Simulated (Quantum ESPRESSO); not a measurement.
# Carriers in Ba2SeO (invented, CuAu-ordered zincblende type), part 6 of 8

How do electrons and holes move in Ba2SeO (invented, CuAu-ordered zincblende type)? Find the band edges, their curvature and the transport coefficients against doping.

Quantum ESPRESSO 7.5; DFT PBE, scalar-relativistic, plane waves, GBRV ultrasoft pseudopotentials.

So far, gap on the ground-state mesh (eV): step 2 (a first look on a coarse mesh) 1.45; step 3 (relaxation) 1.83. The relaxed cell has a = 4.685, c = 6.542 Å (conventional setting).

## (7) Search between mesh points

An extremum need not lie on a mesh point. Small steps around each candidate give slope and curvature, and a Newton step moves towards the true extremum.

bands.in reads:

```
&CONTROL
  verbosity = 'high'
  calculation = 'bands'
  prefix      = 'x'
  outdir      = './tmp'
  pseudo_dir  = './pseudo'
/
&SYSTEM
  nbnd = 26
  ibrav       = 0
  nat         = 4
  ntyp        = 3
  ecutwfc     = 45.0
  ecutrho     = 270.0
  occupations = 'fixed'
/
&ELECTRONS
  diago_full_acc = .true.
  diago_thr_init = 1.0d-9
  conv_thr         = 1.0d-12
  mixing_beta      = 0.7
  electron_maxstep = 100
/
ATOMIC_SPECIES
 O      15.9990  O.upf
 Se     78.9710  Se.upf
 Ba    137.3270  Ba.upf
CELL_PARAMETERS angstrom
     4.685353978    0.000000000    0.000000000
     0.000000000    4.685353978    0.000000000
     0.000000000    0.000000000    6.542255405
ATOMIC_POSITIONS crystal
 O      0.000000000   0.000000000   0.000000000
 Se     0.500000000   0.500000000   0.500000000
 Ba     0.000000000   0.500000000   0.188431435
 Ba     0.500000000   0.000000000   0.811568565
K_POINTS crystal
 19
   0.416666667 -0.500000000  0.000000000 1
   0.452475067 -0.500000000  0.000000000 1
   0.416666667 -0.464191600  0.000000000 1
   0.416666667 -0.500000000  0.050000000 1
   0.441987029 -0.474679637  0.000000000 1
   0.441987029 -0.525320363  0.000000000 1
   0.441987029 -0.500000000  0.035355339 1
   0.441987029 -0.500000000 -0.035355339 1
   0.416666667 -0.474679637  0.035355339 1
   0.416666667 -0.474679637 -0.035355339 1
   0.380858267 -0.500000000  0.000000000 1
   0.416666667 -0.535808400  0.000000000 1
   0.416666667 -0.500000000 -0.050000000 1
   0.391346304 -0.525320363  0.000000000 1
   0.391346304 -0.474679637  0.000000000 1
   0.391346304 -0.500000000 -0.035355339 1
   0.391346304 -0.500000000  0.035355339 1
   0.416666667 -0.525320363 -0.035355339 1
   0.416666667 -0.525320363  0.035355339 1
```

Command:

```console
OMP_NUM_THREADS=1 mpirun -n 4 pw.x -nk 4 -in bands.in > bands.out
```

Output:

```text
[banner, memory and clock lines left out]
Program PWSCF v.7.5

     Atomic positions and unit cell read from directory:
     ./tmp/x.save/

     Message from routine setup:
     using ibrav=0 with symmetry is DISCOURAGED, use correct ibrav instead

     G-vector sticks info

     bravais-lattice index     =            0
     lattice parameter (alat)  =       8.8540  a.u.
     unit-cell volume          =     969.1900 (a.u.)^3
     number of atoms/cell      =            4
     number of atomic types    =            3
     number of electrons       =        32.00
     number of Kohn-Sham states=           26
     kinetic-energy cutoff     =      45.0000  Ry
     charge density cutoff     =     270.0000  Ry
     Exchange-correlation= SLA  PW   PBE  PBE
                           (   1   4   3   4   0   0   0)

     celldm(1)=   8.854036  celldm(2)=   0.000000  celldm(3)=   0.000000
     celldm(4)=   0.000000  celldm(5)=   0.000000  celldm(6)=   0.000000

     crystal axes: (cart. coord. in units of alat)
               a(1) = (   1.000000   0.000000   0.000000 )
               a(2) = (   0.000000   1.000000   0.000000 )
               a(3) = (   0.000000   0.000000   1.396320 )

     reciprocal axes: (cart. coord. in units 2 pi/alat)
               b(1) = (  1.000000  0.000000  0.000000 )
               b(2) = (  0.000000  1.000000  0.000000 )
               b(3) = (  0.000000  0.000000  0.716168 )

     PseudoPot. # 1 for O  read from file:
     ./pseudo/O.upf
     Pseudo is Ultrasoft + core correction, Zval =  6.0
     Using radial grid of  737 points,  5 beta functions with:
                l(1) =   0
                l(2) =   0
                l(3) =   1
                l(4) =   1
                l(5) =   2
     Q(r) pseudized with  8 coefficients,  rinner =    0.900   0.900   0.900
                                                       0.900   0.900

     PseudoPot. # 2 for Se read from file:
     ./pseudo/Se.upf
     Pseudo is Ultrasoft + core correction, Zval =  6.0
     Using radial grid of  877 points,  6 beta functions with:
                l(1) =   0
                l(2) =   0
                l(3) =   1
                l(4) =   1
                l(5) =   2
                l(6) =   2
     Q(r) pseudized with  8 coefficients,  rinner =    1.300   1.300   1.300
                                                       1.300   1.300

     PseudoPot. # 3 for Ba read from file:
     ./pseudo/Ba.upf
     Pseudo is Ultrasoft + core correction, Zval = 10.0
     Using radial grid of  907 points,  7 beta functions with:
                l(1) =   0
                l(2) =   0
                l(3) =   1
                l(4) =   1
                l(5) =   2
                l(6) =   2
                l(7) =   3
     Q(r) pseudized with  6 coefficients,  rinner =    1.700   1.700   1.700
                                                       1.700   1.700   1.700
                                                       1.700

     atomic species   valence    mass     pseudopotential
     O                 6.00    15.99900     O ( 1.00)
     Se                6.00    78.97100     Se( 1.00)
     Ba               10.00   137.32700     Ba( 1.00)

      8 Sym. Ops. (no inversion) found

   Cartesian axes

     site n.     atom                  positions (alat units)
         1        O      tau(   1) = (   0.0000000   0.0000000   0.0000000  )
         2        Se     tau(   2) = (   0.5000000   0.5000000   0.6981602  )
         3        Ba     tau(   3) = (   0.0000000   0.5000000   0.2631107  )
         4        Ba     tau(   4) = (   0.5000000   0.0000000   1.1332098  )

   Crystallographic axes

     site n.     atom                  positions (cryst. coord.)
         1        O      tau(   1) = (  0.0000000  0.0000000  0.0000000  )
         2        Se     tau(   2) = (  0.5000000  0.5000000  0.5000000  )
         3        Ba     tau(   3) = (  0.0000000  0.5000000  0.1884314  )
         4        Ba     tau(   4) = (  0.5000000  0.0000000  0.8115686  )

     number of k points=    19
                       cart. coord. in units 2pi/alat
        k(    1) = (   0.4166667  -0.5000000   0.0000000), wk =   0.1052632
        k(    2) = (   0.4524751  -0.5000000   0.0000000), wk =   0.1052632
        k(    3) = (   0.4166667  -0.4641916   0.0000000), wk =   0.1052632
        k(    4) = (   0.4166667  -0.5000000   0.0358084), wk =   0.1052632
        k(    5) = (   0.4419870  -0.4746796   0.0000000), wk =   0.1052632
        k(    6) = (   0.4419870  -0.5253204   0.0000000), wk =   0.1052632
        [...]

                       cryst. coord.
        k(    1) = (   0.4166667  -0.5000000   0.0000000), wk =   0.1052632
        k(    2) = (   0.4524751  -0.5000000   0.0000000), wk =   0.1052632
        k(    3) = (   0.4166667  -0.4641916   0.0000000), wk =   0.1052632
        k(    4) = (   0.4166667  -0.5000000   0.0500000), wk =   0.1052632
        k(    5) = (   0.4419870  -0.4746796   0.0000000), wk =   0.1052632
        k(    6) = (   0.4419870  -0.5253204   0.0000000), wk =   0.1052632
        [...]

     Dense  grid:    72509 G-vectors     FFT dimensions: (  48,  48,  72)

     Smooth grid:    39545 G-vectors     FFT dimensions: (  40,  40,  54)

     Dynamical RAM for                 wfc:       1.96 MB

     Dynamical RAM for     wfc (w. buffer):       1.96 MB

     Dynamical RAM for           str. fact:       3.32 MB

     Dynamical RAM for           local pot:       0.00 MB

     Dynamical RAM for          nlocal pot:       6.11 MB

     Dynamical RAM for                qrad:       7.39 MB

     Dynamical RAM for          rho,v,vnew:       7.12 MB

     Dynamical RAM for           G-vectors:       4.45 MB

     Dynamical RAM for          h,s,v(r/c):       0.12 MB

     Dynamical RAM for          <psi|beta>:       0.03 MB

     Dynamical RAM for                 psi:       3.92 MB

     Dynamical RAM for                hpsi:       3.92 MB

     Dynamical RAM for                spsi:       3.92 MB

     Dynamical RAM for      wfcinit/wfcrot:       3.94 MB

     Dynamical RAM for           addusdens:      98.74 MB

     The potential is recalculated from file :
     ./tmp/x.save/charge-density

     negative rho (up, down):  1.703E-01 0.000E+00
     Starting wfcs are   34 randomized atomic wfcs

     Band Structure Calculation
     Davidson diagonalization with overlap

     Computing kpt #:     1  of     5 on this pool

     Computing kpt #:     2  of     5 on this pool

     Computing kpt #:     3  of     5 on this pool

     Computing kpt #:     4  of     5 on this pool

     Computing kpt #:     5  of     5 on this pool

     ethr =  1.00E-09,  avg # of iterations = 72.6

     End of band structure calculation

          k = 0.4167-0.5000 0.0000 (  4938 PWs)   bands (ev):

   -21.5147 -21.5144 -10.9307  -7.7692  -6.9514  -6.8785  -6.8725  -6.5689
    -5.8793  -5.2216   3.1783   3.2016   4.0604   4.1616   4.2352   4.4491
     7.6105   8.1765   8.8325   8.9260  10.6885  10.7186  11.1010  11.7343
    11.7349  12.2012

          k = 0.4525-0.5000 0.0000 (  4944 PWs)   bands (ev):

   -21.5140 -21.5139 -10.9393  -7.7810  -6.9377  -6.8790  -6.8762  -6.5701
    -5.8672  -5.2264   3.1706   3.1784   4.0887   4.1959   4.2233   4.4476
     7.6446   8.1508   8.8474   8.8775  10.7605  10.8239  11.0033  11.7419
    11.7452  12.2670

          k = 0.4167-0.4642 0.0000 (  4940 PWs)   bands (ev):

   -21.5162 -21.5132 -10.9282  -7.7659  -6.9527  -6.8912  -6.8610  -6.5685
    -5.8827  -5.2203   3.1765   3.2116   4.0474   4.1655   4.2307   4.4497
     7.6003   8.1822   8.8336   8.9332  10.6451  10.7434  11.0979  11.7273
    11.7420  12.1487

          k = 0.4167-0.5000 0.0358 (  4930 PWs)   bands (ev):

   -21.5147 -21.5144 -10.9306  -7.7659  -6.9584  -6.8787  -6.8717  -6.5693
    -5.8788  -5.2184   3.1851   3.2084   4.0604   4.1585   4.2318   4.4483
     7.6097   8.1782   8.8165   8.9070  10.6798  10.7082  11.0849  11.7604
    11.7672  12.2227

     [... levels at further points cut ...]
          k = 0.4167-0.5253 0.0253 (  4935 PWs)   bands (ev):

   -21.5157 -21.5136 -10.9294  -7.7659  -6.9557  -6.8863  -6.8649  -6.5689
    -5.8808  -5.2193   3.1806   3.2102   4.0536   4.1625   4.2310   4.4490
     7.6049   8.1801   8.8253   8.9201  10.6541  10.7342  11.0908  11.7444
    11.7543  12.1808

     XML data file, pseudopotentials, collected wavefunctions
```

It took 14 s on 4 MPI ranks of Arm Neoverse V1, shared host; peak memory 0.16 GiB; 54 s of CPU time.

## (8) Search between mesh points

bands.in reads:

```
&CONTROL
  verbosity = 'high'
  calculation = 'bands'
  prefix      = 'x'
  outdir      = './tmp'
  pseudo_dir  = './pseudo'
/
&SYSTEM
  nbnd = 26
  ibrav       = 0
  nat         = 4
  ntyp        = 3
  ecutwfc     = 45.0
  ecutrho     = 270.0
  occupations = 'fixed'
/
&ELECTRONS
  diago_full_acc = .true.
  diago_thr_init = 1.0d-9
  conv_thr         = 1.0d-12
  mixing_beta      = 0.7
  electron_maxstep = 100
/
ATOMIC_SPECIES
 O      15.9990  O.upf
 Se     78.9710  Se.upf
 Ba    137.3270  Ba.upf
CELL_PARAMETERS angstrom
     4.685353978    0.000000000    0.000000000
     0.000000000    4.685353978    0.000000000
     0.000000000    0.000000000    6.542255405
ATOMIC_POSITIONS crystal
 O      0.000000000   0.000000000   0.000000000
 Se     0.500000000   0.500000000   0.500000000
 Ba     0.000000000   0.500000000   0.188431435
 Ba     0.500000000   0.000000000   0.811568565
K_POINTS crystal
 19
   0.425129752 -0.500000000  0.000000000 1
   0.437065885 -0.500000000  0.000000000 1
   0.425129752 -0.488063867  0.000000000 1
   0.425129752 -0.500000000  0.016666667 1
   0.433569873 -0.491559879  0.000000000 1
   0.433569873 -0.508440121  0.000000000 1
   0.433569873 -0.500000000  0.011785113 1
   0.433569873 -0.500000000 -0.011785113 1
   0.425129752 -0.491559879  0.011785113 1
   0.425129752 -0.491559879 -0.011785113 1
   0.413193619 -0.500000000  0.000000000 1
   0.425129752 -0.511936133  0.000000000 1
   0.425129752 -0.500000000 -0.016666667 1
   0.416689631 -0.508440121  0.000000000 1
   0.416689631 -0.491559879  0.000000000 1
   0.416689631 -0.500000000 -0.011785113 1
   0.416689631 -0.500000000  0.011785113 1
   0.425129752 -0.508440121 -0.011785113 1
   0.425129752 -0.508440121  0.011785113 1
```

Output:

```text
[banner, memory and clock lines left out]
Program PWSCF v.7.5

     Atomic positions and unit cell read from directory:
     ./tmp/x.save/

     Message from routine setup:
     using ibrav=0 with symmetry is DISCOURAGED, use correct ibrav instead

     G-vector sticks info

     bravais-lattice index     =            0
     lattice parameter (alat)  =       8.8540  a.u.
     unit-cell volume          =     969.1900 (a.u.)^3
     number of atoms/cell      =            4
     number of atomic types    =            3
     number of electrons       =        32.00
[...]
k = 0.4371-0.5000 0.0000 (  4942 PWs)   bands (ev):

[...]
11.7415  12.2663

          k = 0.4251-0.4881 0.0000 (  4940 PWs)   bands (ev):

[...]
11.7382  12.2218

          k = 0.4251-0.5000 0.0119 (  4938 PWs)   bands (ev):

[...]
11.7416  12.2320

     [... levels at further points cut ...]
          k = 0.4251-0.5084 0.0084 (  4939 PWs)   bands (ev):

[...]
-5.8760  -5.2227   3.1763   3.1961   4.0672   4.1710   4.2318   4.4492
     7.6189   8.1694   8.8364   8.9119  10.6999  10.7489  11.0773  11.7370
    11.7399  12.2267

     XML data file, pseudopotentials, collected wavefunctions
```

The job ended after 14 s (4 MPI ranks; peak memory 0.16 GiB).

[end of part 6 of 8]

[Launcher and loader lines and one remark on files are left out of these logs.]

[Logs are printed without paths, hosts, clocks, repeated set-up lines and the standing remarks that a program may print on its own settings, such as how far it seeks lower states.]

[Hosts, paths, dates, database ids (printed as entryN), source tags and the programs' standing remarks are cut or masked in the printed files.]
